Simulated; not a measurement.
# Au(100) / 5.5 Å vacuum / Pt(100): current against voltage

How does Au(100) / 5.5 Å vacuum / Pt(100) conduct as the bias rises, and where does the voltage fall?

Main program and level: unnamed code; plane-wave DFT, PBE, PAW files; density and current solved under bias between two reservoirs (Landauer), atoms on ideal sites.

**1. The starting structure**

The cell holds 26 atoms: 12 Au and 14 Pt. Cell: a = 2.884 Å, b = 2.884 Å, c = 65.504 Å, α = 90.0°, β = 90.0°, γ = 90.0°. It derives from Au and Pt. Regions: left lead, 12 atoms (12 Au); right lead, 14 atoms (14 Pt). Vacuum lies along c.

**2. Under bias**

The density is solved on a 7×7 mesh with one point along the slab's normal, since vacuum closes the cell; the transmission takes a finer 14×14 mesh, because tunnelling weighs small parts of the zone. The current is taken at 300 K, and the energy step of 0.036 eV resolves that Fermi function; the density is filled with the wider smearing of 0.1 eV, which the coarser mesh needs. The outer part of each lead acts as a reservoir. Both signs of the bias are run because the two electrodes differ.

Contents of input.yaml:

```yaml
crystal:
  lattice:
    - [2.8837582304, 0.0, 0.0]
    - [0.0, 2.8837582304, 0.0]
    - [0.0, 0.0, 65.5037624064]
  atoms:
    - { symbol: Au, position: [0.0, 0.0, 0.1068640906] }
    - { symbol: Au, position: [0.5, 0.5, 0.1379939818] }
    - { symbol: Au, position: [0.0, 0.0, 0.1691238731] }
    - { symbol: Au, position: [0.5, 0.5, 0.2002537643] }
    - { symbol: Au, position: [0.0, 0.0, 0.2313836556] }
    - { symbol: Au, position: [0.5, 0.5, 0.2625135468] }
    - { symbol: Au, position: [0.0, 0.0, 0.2936434381] }
    - { symbol: Au, position: [0.5, 0.5, 0.3247733293] }
    - { symbol: Au, position: [0.0, 0.0, 0.3559032206] }
    - { symbol: Au, position: [0.5, 0.5, 0.3870331118] }
    - { symbol: Au, position: [0.0, 0.0, 0.4181630031] }
    - { symbol: Au, position: [0.5, 0.5, 0.4492928943] }
    - { symbol: Pt, position: [0.5, 0.5, 0.5332575369] }
    - { symbol: Pt, position: [0.0, 0.0, 0.5609404887] }
    - { symbol: Pt, position: [0.5, 0.5, 0.5886234404] }
    - { symbol: Pt, position: [0.0, 0.0, 0.6163063921] }
    - { symbol: Pt, position: [0.5, 0.5, 0.6439893438] }
    - { symbol: Pt, position: [0.0, 0.0, 0.6716722956] }
    - { symbol: Pt, position: [0.5, 0.5, 0.6993552473] }
    - { symbol: Pt, position: [0.0, 0.0, 0.727038199] }
    - { symbol: Pt, position: [0.5, 0.5, 0.7547211508] }
    - { symbol: Pt, position: [0.0, 0.0, 0.7824041025] }
    - { symbol: Pt, position: [0.5, 0.5, 0.8100870542] }
    - { symbol: Pt, position: [0.0, 0.0, 0.8377700059] }
    - { symbol: Pt, position: [0.5, 0.5, 0.8654529577] }
    - { symbol: Pt, position: [0.0, 0.0, 0.8931359094] }
kpoints:
  mp_grid: { grid: [7, 7, 1] }
hamiltonian:
  xc: pbe
scf:
  occupations: { method: fermi_dirac, width: 0.1 }
  max_iter: 80
output:
  current_voltage:
    leads: [[5, 7], [18, 20]]
    bias: [0.3, -0.3, 0.6, -0.6]
    kmesh: [14, 14]
    de: 0.036
    electrode_ends: [11, 12]
  write_potential: true
  write_density: true
  volumetric_format: npy
  elf: true
```

Launch:

```bash
> dft run input.yaml --threads 4 --pin off --max-ram 15360MiB --backend cpu --events-out ev --progress --plain --runs-dir out
```

Numbers of over 12 decimals in the logs are rounded to 6 here.

The log of the run:

```text
Engine: dft, aarch64-unknown-linux-gnu
Pseudopotentials: kind: paw
Pseudopotential: Au, paw, valence charge 19, recommended cutoff 420 eV (normal), Au.paw
Pseudopotential: Pt, paw, valence charge 18, recommended cutoff 420 eV (normal), Pt.paw
Functional definition: PBE
  parameter kappa = 0.804
  parameter beta = 0.066725
  exchange = pbe_x(kappa = kappa, mu = beta*pi^2/3)
  correlation = pbe_c(beta = beta)
Crystal: 26 atoms, lattice volume = 544.733 Å³
Basis set: ecut = 420 eV, 10583 PW (Γ)
Bands: 288, of which v1, the nominal top of the filled ones, is band 240 counted from 1 (239 counted from 0)
Symmetry: 8 space group operations
Space group: P4mm (ITA 99), of the structure as read, at distance tolerance 8.2e-5 Å
k-points: 10 of 49
Non-local potential: Au, projectors of the file, l = 0: 3, l = 1: 2, l = 2: 2, l = 3: 1
Non-local potential: Pt, projectors of the file, l = 0: 3, l = 1: 2, l = 2: 2, l = 3: 1
PAW form: soft (Blöchl's): semilocal exchange-correlation on the pseudo side does not see the compensation charge
PAW one-centre angular grid: Au, 590 points (default); XC on 64 Gauss nodes
PAW one-centre angular grid: Pt, 590 points (default); XC on 64 Gauss nodes
Initial density: superposition of atomic densities (neutral atoms: chi_scale 0, normalization atom), corrected by the library's trained network
Initial wavefunctions: pseudopotential atomic-orbital guess
Functional: x = pbe(κ = 0.804, μ = 0.219515), c = pbe(β = 0.066725)
SCF iter   1: F=—  HF=-333111.416932 eV  |F-HF|=—  |Δ(HF+E_count)|=         —  Δρ=1.43e-2  dr2=6.56e1  ethr=1.77e-3  ⟨swp⟩=6.8  Hψ=10923  notcnv=0  defer=156
preconditioner: auto → LDOS  [metal: Δε(μ)=0.026 eV  Ē_g=8.976 eV  σ=0.100 eV  W_gap=0.06  n_scr=186 (ndim 8)  ℏωp=26.2 eV  f_vac=0.213  D(μ)=21.36/eV (n_scr^D=178)  β→1.0]
SCF iter   2: F=—  HF=-333111.027158 eV  |F-HF|=—  |Δ(HF+E_count)|=   3.90e-1  Δρ=3.98e-3  dr2=3.27e0  ethr=1.77e-3  ⟨swp⟩=1.8  Hψ=3347  notcnv=0  defer=212
SCF iter   3: F=—  HF=-333111.002666 eV  |F-HF|=—  |Δ(HF+E_count)|=   2.45e-2  Δρ=1.03e-3  dr2=2.67e-2  ethr=6.81e-4  ⟨swp⟩=1.8  Hψ=2644  notcnv=0  defer=233
SCF iter   4: F=—  HF=-333111.003968 eV  |F-HF|=—  |Δ(HF+E_count)|=   1.30e-3  Δρ=3.00e-4  dr2=8.81e-3  ethr=5.56e-6  ⟨swp⟩=2.2  Hψ=3935  notcnv=0  defer=233
SCF iter   5: F=—  HF=-333111.003924 eV  |F-HF|=—  |Δ(HF+E_count)|=   4.41e-5  Δρ=1.47e-4  dr2=7.60e-4  ethr=1.84e-6  ⟨swp⟩=1.5  Hψ=2796  notcnv=0  defer=233
SCF iter   6: F=—  HF=-333111.003891 eV  |F-HF|=—  |Δ(HF+E_count)|=   3.25e-5  Δρ=6.10e-5  dr2=1.09e-4  ethr=1.58e-7  ⟨swp⟩=2.1  Hψ=4020  notcnv=0  defer=233
SCF iter   7: F=—  HF=-333111.003884 eV  |F-HF|=—  |Δ(HF+E_count)|=   7.70e-6  Δρ=2.26e-5  dr2=1.10e-5  ethr=2.27e-8  ⟨swp⟩=2.0  Hψ=3689  notcnv=0  defer=233
SCF iter   8: F=—  HF=-333111.003013 eV  |F-HF|=—  |Δ(HF+E_count)|=   8.70e-4  Δρ=9.92e-6  dr2=2.18e-6  ethr=2.29e-9  ⟨swp⟩=1.9  Hψ=3656  notcnv=0  defer=229
SCF iter   9: F=—  HF=-333111.003013 eV  |F-HF|=—  |Δ(HF+E_count)|=   5.65e-8  Δρ=5.07e-6  dr2=3.72e-7  ethr=4.54e-10  ⟨swp⟩=2.0  Hψ=3917  notcnv=0  defer=229
SCF iter  10: F=-333111.003013 eV  HF=-333111.003013 eV  |F-HF|=3.46e-8  |Δ(HF+E_count)|=   4.73e-8  Δρ=1.85e-6  dr2=4.38e-8  ethr=2.08e-11  ⟨swp⟩=13.8  Hψ=12941  notcnv=0
SCF 1 converged in 10 iterations: F = -333111.003013 eV  dr2 = 4.38e-8
  greatest PAW one-centre occupation: 1.000 electrons in one spin orbital (limit 2), on the Au atom at site 9 (counted from 0), in its partial waves of l = 0
bias +0 V, iteration  1: dr2 3.33e-1 eV, mean Fermi level 15.5028 eV
bias +0 V, iteration  2: dr2 1.39e-2 eV, mean Fermi level 15.5041 eV
bias +0 V, iteration  3: dr2 2.10e-3 eV, mean Fermi level 15.5061 eV
bias +0 V, iteration  4: dr2 1.15e-4 eV, mean Fermi level 15.5062 eV
bias +0 V, iteration  5: dr2 2.83e-5 eV, mean Fermi level 15.5063 eV
bias +0 V, iteration  6: dr2 6.54e-6 eV, mean Fermi level 15.5063 eV
bias +0 V, iteration  7: dr2 3.12e-7 eV, mean Fermi level 15.5063 eV
bias +0 V, iteration  8: dr2 5.63e-8 eV, mean Fermi level 15.5063 eV
bias +0.3 V, iteration  1: dr2 4.22e1 eV, mean Fermi level 15.6186 eV
bias +0.3 V, iteration  2: dr2 9.92e0 eV, mean Fermi level 15.5587 eV
bias +0.3 V, iteration  3: dr2 9.28e-2 eV, mean Fermi level 15.5050 eV
bias +0.3 V, iteration  4: dr2 4.67e-3 eV, mean Fermi level 15.5086 eV
bias +0.3 V, iteration  5: dr2 2.18e-6 eV, mean Fermi level 15.5096 eV
bias +0.3 V, iteration  6: dr2 2.99e-6 eV, mean Fermi level 15.5097 eV
bias +0.3 V, iteration  7: dr2 1.30e-6 eV, mean Fermi level 15.5097 eV
bias +0.3 V, iteration  8: dr2 4.37e-7 eV, mean Fermi level 15.5097 eV
bias +0.3 V, iteration  9: dr2 1.17e-7 eV, mean Fermi level 15.5097 eV
bias +0.3 V, iteration 10: dr2 2.74e-9 eV, mean Fermi level 15.5097 eV
bias -0.3 V, iteration  1: dr2 1.82e-4 eV, mean Fermi level 15.5030 eV
bias -0.3 V, iteration  2: dr2 5.44e-6 eV, mean Fermi level 15.5030 eV
bias -0.3 V, iteration  3: dr2 1.34e-6 eV, mean Fermi level 15.5029 eV
bias -0.3 V, iteration  4: dr2 2.47e-6 eV, mean Fermi level 15.5030 eV
bias -0.3 V, iteration  5: dr2 2.39e-7 eV, mean Fermi level 15.5029 eV
bias -0.3 V, iteration  6: dr2 1.27e-8 eV, mean Fermi level 15.5029 eV
bias +0.6 V, iteration  1: dr2 5.50e-4 eV, mean Fermi level 15.5131 eV
bias +0.6 V, iteration  2: dr2 3.57e-5 eV, mean Fermi level 15.5130 eV
bias +0.6 V, iteration  3: dr2 7.04e-6 eV, mean Fermi level 15.5137 eV
bias +0.6 V, iteration  4: dr2 1.13e-6 eV, mean Fermi level 15.5135 eV
bias +0.6 V, iteration  5: dr2 7.39e-8 eV, mean Fermi level 15.5136 eV
bias -0.6 V, iteration  1: dr2 1.16e-3 eV, mean Fermi level 15.4992 eV
bias -0.6 V, iteration  2: dr2 1.29e-4 eV, mean Fermi level 15.4993 eV
bias -0.6 V, iteration  3: dr2 1.09e-5 eV, mean Fermi level 15.4993 eV
bias -0.6 V, iteration  4: dr2 1.04e-6 eV, mean Fermi level 15.4994 eV
bias -0.6 V, iteration  5: dr2 5.31e-8 eV, mean Fermi level 15.4994 eV
transmission: 144 of 1440 steps passed
transmission: 293 of 1440 steps passed
[...]
transmission: 1512 of 1512 steps passed
WARN: The output density's exchange-correlation potential varies sharply where the density is thin. Do not read a vacuum level from v_tot or v_xc, or from such a field of the output density. On a cell that repeats whose density bears no net charge and no dipole along the vacuum's axis use v_es (v_loc + v_h of the components); under efield.dipole_correction with no amplitude use v_es + v_field, which holds any externa [...]
SCF converged after 10 iterations
Free energy (F): -333111.003013 eV
Harris-Foulkes:  -333111.003013 eV  (|F-HF|=3.46e-8)
Internal energy: -333110.261217 eV  (E = F + TS)
E sigma→0 (E₀):  -333110.632115 eV
Entropy (-TS):   -0.741797 eV (-28.531 meV/atom)
Fermi energy:    15.494254 eV
--- Per-component energies (eV) ---
  E_band       = -7370.673575
  E_kinetic    = 16194.777517
  E_local      = -795262.008438  (includes V_loc(G=0)·N_el)
  E_nonlocal   = 3692.087135
  E_hartree    = 391964.279315
  E_xc         = -6402.084509
  E_vxc        = -7543.791096  (∫ρ·V_xc dr)
  E_paw        = -248838.865477  (= ΣΔE_a)
  E_vpaw       = -8380.360932  (= ΣTr[D̂ρ^β])
  E_aug_tail   = 0.020626  (compensation charges beyond the density's cutoff)
  E_ewald      = 305541.532614
  E_smearing   = -0.741797  (= −TS)
  E_closure    = 0.000000  (closes the sum)
  Σ components = -333111.003013   (vs F -333111.003013, Δ=0.00e0)
--- Band table (eV; the first three rows and the last of 10) ---
  k-point 0: bands = [... 236 lower, 14.4747, 14.4944, 14.5191, 14.5191, 14.7683, 15.0152, 15.0152, 15.0228, ... 44 higher]
  k-point 1: bands = [... 236 lower, 14.3987, 14.4272, 14.5254, 14.5996, 14.6821, 14.7583, 14.7872, 15.0379, ... 44 higher]
  k-point 2: bands = [... 236 lower, 14.6774, 14.7399, 14.8615, 14.9487, 14.9580, 15.2100, 15.2759, 15.4913, ... 44 higher]
  k-point 9: bands = [... 236 lower, 16.2534, 16.8108, 17.1471, 17.5284, 17.6320, 18.0622, 18.1869, 18.2053, ... 44 higher]
--- Current–voltage curve ---
  leads      : [5, 7] from 7.00 to 29.43 and [18, 20] from 34.93 to 58.50 Å, reservoirs outside 21.27 and 43.50
  electrodes : end at 29.43 and 34.93 Å
  density    : 302 bands, filled at a thermal energy of 1.000e-1 eV; current at 300 K
  bias (V)   current (A)   every other point   every other energy   edges, levels   drop (V)   electrons moved   misfit (meV)   iterations
        +0      0.0000e0            0.0000e0             0.0000e0        0.0000e0     +0.000            0.00e0          194.0   8
      +0.3     3.0000e-7           2.8517e-7            2.9995e-7       2.6827e-9     +0.297           4.85e-3          192.2   10
      -0.3    -3.4597e-7          -3.3052e-7           -3.4782e-7       7.2897e-9     -0.297          -4.84e-3          195.2   6
      +0.6     5.7539e-7           5.5496e-7            5.7535e-7       3.2486e-9     +0.595           9.71e-3          190.4   5
      -0.6    -7.5638e-7          -7.1656e-7           -7.5984e-7       7.8802e-9     -0.593          -9.63e-3          196.7   5
  At 0 V the conductance is 1.0653e-6 S, 1.2810e13 S/m².
```

It took 18 min on 4 threads of Arm Neoverse V2, shared host; peak memory 4.2 GiB; 56 min of CPU time.

In the SCF lines HF is the Harris–Foulkes energy and dr2 the Hartree energy of the density residual, in eV; the loop may stop once dr2 is under the threshold and the program's other checks hold. Hψ counts applications of the Hamiltonian.

Numbers from this step:

- free energy: -333111.0030 eV
- energy at zero smearing: -333110.6321 eV
- Fermi energy: 15.49 eV
- conductance at 0 V: 1.28e13 S/m²
- conductance at 0 V per cell: 0.01375 G₀
- current at 0.3 V: 3.00e-7 A
- voltage drop at 0.3 V: 0.2975 V
- current at -0.3 V: -3.46e-7 A
- voltage drop at -0.3 V: -0.2967 V
- current at 0.6 V: 5.75e-7 A
- voltage drop at 0.6 V: 0.5950 V
- current at -0.6 V: -7.56e-7 A
- voltage drop at -0.6 V: -0.5930 V
- cell area: 8.316 Å²
- I/V at the lowest positive bias, per cell: 0.01291 G₀

Cell area 8.316 Å². Current through one cell, I against bias:

| bias (V) | current through one cell, I (μA) |
| --- | --- |
| -0.600 | -0.756 |
| -0.300 | -0.346 |
| 0.000 | 0 |
| 0.300 | 0.300 |
| 0.600 | 0.575 |

Curves for up to five of the biases; the window between the two Fermi levels is ±V/2. Transmission per spin, zone mean against energy, zero at the mean Fermi level; read off at these points:

| energy (eV) | 0 V | 0.3 V | -0.3 V | 0.6 V | -0.6 V |
| --- | --- | --- | --- | --- | --- |
| -0.576 | - | - | - | 0.0110 | 0.0175 |
| -0.540 | - | - | - | 0.0107 | 0.0160 |
| -0.468 | - | - | - | 0.0117 | 0.0151 |
| -0.432 | - | 0.0119 | 0.0154 | 0.0131 | 0.0206 |
| -0.396 | - | 0.0120 | 0.0148 | 0.0121 | 0.0179 |
| -0.360 | - | 0.0121 | 0.0146 | 0.0116 | 0.0149 |
| -0.288 | 0.0129 | 0.0145 | 0.0149 | 0.0118 | 0.0168 |
| -0.252 | 0.0131 | 0.0120 | 0.0148 | 0.0122 | 0.0161 |
| -0.216 | 0.0131 | 0.0126 | 0.0144 | 0.0120 | 0.0159 |
| -0.144 | 0.0150 | 0.0126 | 0.0141 | 0.0118 | 0.0162 |
| -0.108 | 0.0138 | 0.0130 | 0.0143 | 0.0115 | 0.0160 |
| -0.072 | 0.0140 | 0.0129 | 0.0143 | 0.0111 | 0.0157 |
| -0.036 | 0.0133 | 0.0128 | 0.0148 | 0.0116 | 0.0153 |
| 0.000 | 0.0137 | 0.0128 | 0.0160 | 0.0121 | 0.0154 |
| 0.036 | 0.0141 | 0.0126 | 0.0150 | 0.0123 | 0.0153 |
| 0.072 | 0.0140 | 0.0117 | 0.0154 | 0.0124 | 0.0156 |
| 0.108 | 0.0140 | 0.0129 | 0.0143 | 0.0125 | 0.0161 |
| 0.144 | 0.0140 | 0.0131 | 0.0149 | 0.0127 | 0.0173 |
| 0.216 | 0.0169 | 0.0136 | 0.0154 | 0.0132 | 0.0171 |
| 0.252 | 0.0139 | 0.0137 | 0.0153 | 0.0134 | 0.0157 |
| 0.288 | 0.0144 | 0.0138 | 0.0154 | 0.0137 | 0.0163 |
| 0.360 | - | 0.0144 | 0.0175 | 0.0142 | 0.0169 |
| 0.396 | - | 0.0147 | 0.0153 | 0.0145 | 0.0169 |
| 0.432 | - | 0.0149 | 0.0158 | 0.0147 | 0.0169 |
| 0.468 | - | - | - | 0.0151 | 0.0168 |
| 0.540 | - | - | - | 0.0156 | 0.0168 |
| 0.576 | - | - | - | 0.0160 | 0.0174 |

The open channels of the leads at 0 V, zone mean by energy, zero at the Fermi level:

| energy (eV) | channels left | channels right |
| --- | --- | --- |
| -0.288 | 0.883 | 2.63 |
| -0.252 | 0.862 | 2.65 |
| -0.216 | 0.862 | 2.53 |
| -0.180 | 0.883 | 2.53 |
| -0.144 | 0.903 | 2.49 |
| -0.108 | 0.903 | 2.38 |
| -0.072 | 0.903 | 2.13 |
| -0.036 | 0.903 | 2.03 |
| 0.000 | 0.944 | 1.87 |
| 0.036 | 0.944 | 1.87 |
| 0.072 | 0.944 | 1.84 |
| 0.108 | 0.944 | 1.86 |
| 0.144 | 0.944 | 1.78 |
| 0.180 | 0.944 | 1.70 |
| 0.216 | 0.964 | 1.62 |
| 0.252 | 0.985 | 1.62 |
| 0.288 | 0.985 | 1.60 |

Hartree potential energy less that at 0 V, planar mean against z:

| z (Å) | 0.3 V (eV) | -0.3 V (eV) | 0.6 V (eV) | -0.6 V (eV) |
| --- | --- | --- | --- | --- |
| 0.0 | 0.00369 | -0.00505 | 0.00444 | -0.0096 |
| 2.5 | 0.0711 | -0.0744 | 0.140 | -0.148 |
| 5.0 | 0.136 | -0.140 | 0.272 | -0.277 |
| 7.5 | 0.153 | -0.152 | 0.305 | -0.305 |
| 10.0 | 0.153 | -0.152 | 0.307 | -0.305 |
| 12.5 | 0.153 | -0.153 | 0.307 | -0.307 |
| 15.0 | 0.153 | -0.153 | 0.306 | -0.306 |
| 17.5 | 0.152 | -0.151 | 0.304 | -0.302 |
| 20.0 | 0.151 | -0.150 | 0.303 | -0.302 |
| 22.5 | 0.151 | -0.151 | 0.303 | -0.301 |
| 25.0 | 0.152 | -0.152 | 0.304 | -0.303 |
| 27.5 | 0.150 | -0.150 | 0.300 | -0.299 |
| 30.0 | 0.149 | -0.148 | 0.298 | -0.296 |
| 32.5 | -0.0375 | 0.0395 | -0.0729 | 0.0809 |
| 35.0 | -0.146 | 0.146 | -0.292 | 0.291 |
| 37.5 | -0.146 | 0.146 | -0.292 | 0.292 |
| 40.0 | -0.146 | 0.146 | -0.292 | 0.292 |
| 42.5 | -0.146 | 0.146 | -0.292 | 0.292 |
| 45.0 | -0.146 | 0.146 | -0.291 | 0.290 |
| 47.5 | -0.146 | 0.146 | -0.292 | 0.292 |
| 50.0 | -0.146 | 0.146 | -0.292 | 0.292 |
| 52.5 | -0.147 | 0.147 | -0.293 | 0.293 |
| 55.0 | -0.147 | 0.147 | -0.293 | 0.293 |
| 57.5 | -0.147 | 0.146 | -0.292 | 0.292 |
| 60.0 | -0.139 | 0.141 | -0.280 | 0.281 |
| 62.5 | -0.0774 | 0.0784 | -0.159 | 0.157 |
| 65.0 | -0.00992 | 0.00895 | -0.0229 | 0.0183 |

ELF in the ca plane at fractional y = 0.000, with atoms of Au and Pt within 0.2 Å of it. It is the smooth field of the valence electrons, not physical close to the nuclei.

Ten even steps from '0' (0.00) to '9' (0.72), each cell a mean:
```
42111247897532111100000000111223589985322358
32222235776422222110000000122223357753322335
22222223443222222210000001233333334433333333
22222222222222232210000001234433333333333333
22222223333222232210000001233333333333333333
32222234565322222110000001123333346643322334
42212246887422211100000000112223478864322347
52111257998532111100000000011123699985312369
```
Columns run along c (16.0 Å, from fractional 0.37 to 0.61 of the cell), rows up along a (2.9 Å). Atoms in or near the plane, at fractional coordinates: Au at (0.42, 0.00), Pt at (0.56, 0.00).

Valence density in the ca plane at fractional y = 0.000, with atoms of Au and Pt within 0.2 Å of it. It is the smooth field of the valence electrons, not physical close to the nuclei.

Values in units of 1e0 e/Å³, 5 rows by 16 columns, each cell a mean:
```
0.4 0.1 2.2 7.5 0.6 0.1 0.0 0.0 0.0 0.0 0.1 0.6 6.7 2.3 0.2 2.1
0.2 0.2 0.4 1.1 0.2 0.2 0.1 0.0 0.0 0.0 0.2 0.3 1.0 0.5 0.3 0.5
0.2 0.3 0.2 0.3 0.2 0.2 0.1 0.0 0.0 0.1 0.2 0.3 0.3 0.3 0.3 0.3
0.3 0.2 0.8 2.5 0.3 0.2 0.1 0.0 0.0 0.0 0.2 0.3 2.3 0.8 0.2 0.8
0.5 0.1 2.9 9.8 0.8 0.1 0.0 0.0 0.0 0.0 0.1 0.7 8.5 3.0 0.2 2.8
```
Columns run along c (16.0 Å, from fractional 0.37 to 0.61 of the cell), rows up along a (2.9 Å). Atoms in or near the plane, at fractional coordinates: Au at (0.42, 0.00), Pt at (0.56, 0.00).

Electrostatic potential energy in the ca plane at fractional y = 0.000, with atoms of Au and Pt within 0.2 Å of it. With pseudopotentials it is smooth inside the atoms' cores, unlike the true potential.

Ten even steps from '0' (-43 eV) to '9' (21 eV), each cell a mean:
```
69999972111589999999999999999999600016999850
89999985324799999999999999999999841148999974
99999998778999999999999999999999987789999998
99999999989999999999999999999999998999999999
99999999888999999999999999999999988889999998
89999987546899999999999999999999864468999986
79999973112699999999999999999999710027999961
69999962111589999999999999999998500006999850
```
Columns run along c (16.0 Å, from fractional 0.37 to 0.61 of the cell; values clipped at the 3rd and 97th percentile), rows up along a (2.9 Å). Atoms in or near the plane, at fractional coordinates: Au at (0.42, 0.00), Pt at (0.56, 0.00).

The biased cycles converged, and the potential of a lead differs from one period to the next by at most 197 meV, more than the few hundredths of an eV wanted.

By hand: at 0.6 V the transmission averages 0.0123 per spin between −V/2 and V/2, so I ≈ G0 T V = 7.748×10⁻⁵ S × 0.0123 × 0.6 V = 5.7e-7 A, against 5.8e-7 A from the program's sum.

**3. Differences of the sweep**

This step: plane-wave DFT, PBE, PAW files; density and current solved under bias between two reservoirs (Landauer), differences of the sweep.

dI/dV by differences against bias:

| bias (V) | dI/dV by differences (G0 a cell) |
| --- | --- |
| -0.450 | 0.0177 |
| -0.150 | 0.0149 |
| 0.150 | 0.0129 |
| 0.450 | 0.0118 |

Rectification, by row:

| \|V\| (V) | I(+V) / \|I(-V)\| |
| --- | --- |
| 0.3 | 0.8671 |
| 0.6 | 0.7607 |

[end of part 1 of 2]

[Logs are printed without paths, hosts, clocks, repeated set-up lines and the standing remarks that a program may print on its own settings, such as how far it seeks lower states.]

[Hosts, paths, dates, database ids (printed as entryN), source tags and the programs' standing remarks are cut or masked in the printed files.]
